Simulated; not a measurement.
Records of electronic-structure calculations.

YGeB in the AlB2 type: lattice stability ahead of a resistivity run. Symmetry: P-6m2, No. 187, hexagonal system. The conventional cell has a = 3.645 Å, b = 3.645 Å, c = 4.148 Å, α = 90.00°, β = 90.00°, γ = 120.00°. Nearest to Y lie 6 B at 2.95 Å and 6 Ge at 2.95 Å. B has 3 Ge at 2.10 Å and 6 Y at 2.95 Å nearest. Nearest to Ge lie 3 B at 2.10 Å and 6 Y at 2.95 Å. Farther neighbours are not listed. The calculation used DFT PBE, scalar-relativistic, plane waves, PAW; PAW set soft_1, with cutoff 420 eV, 9×9×6 k-mesh, Methfessel-Paxton occupations, smearing width 0.2 eV, 3×3×2 q-mesh, PAW set soft 1 in one of its runs. The phonon run of the rows without a label of their own is PBE, q 3×3×2, k 9×9×6. The softest mode on the q mesh is -117 cm⁻¹ at q = (0, 0, 0). The highest frequency, solved or plainly interpolated is 613 cm⁻¹. It took 7 runs, 6.6 min in all on 4 threads of Arm Neoverse V1, shared host (the runs of this entry). The lattice is dynamically unstable at this level: a mode at q = (0, 0, 0) is imaginary, 117i cm⁻¹, so no harmonic coupling constant or resistivity is defined for this structure. These meshes are coarse, and single modes of a metal can move by tens of cm⁻¹ with the k mesh. The phonon runs are not spin-polarised. The structure was built from a prototype and need not be the compound's stable phase. The program's warnings: phonon interpolation lacks quadrupole term and vibrations at or below zero. The structure is a hand-built model. The structure was built by hand as an ordered model, and its stability against other phases was not tested.

```xyz
3
Lattice="3.6451 0.0000 0.0000 -1.8225 3.1567 0.0000 0.0000 0.0000 4.1481" Properties=species:S:1:pos:R:3 pbc="T T T"
Y     0.0000    0.0000    0.0000
B     0.0000    2.1045    2.0741
Ge    1.8225    1.0522    2.0741
```

[Logs are printed without paths, hosts, clocks, repeated set-up lines and the standing remarks that a program may print on its own settings, such as how far it seeks lower states.]

[Hosts, paths, dates, database ids (printed as entryN), source tags and the programs' standing remarks are cut or masked in the printed files.]
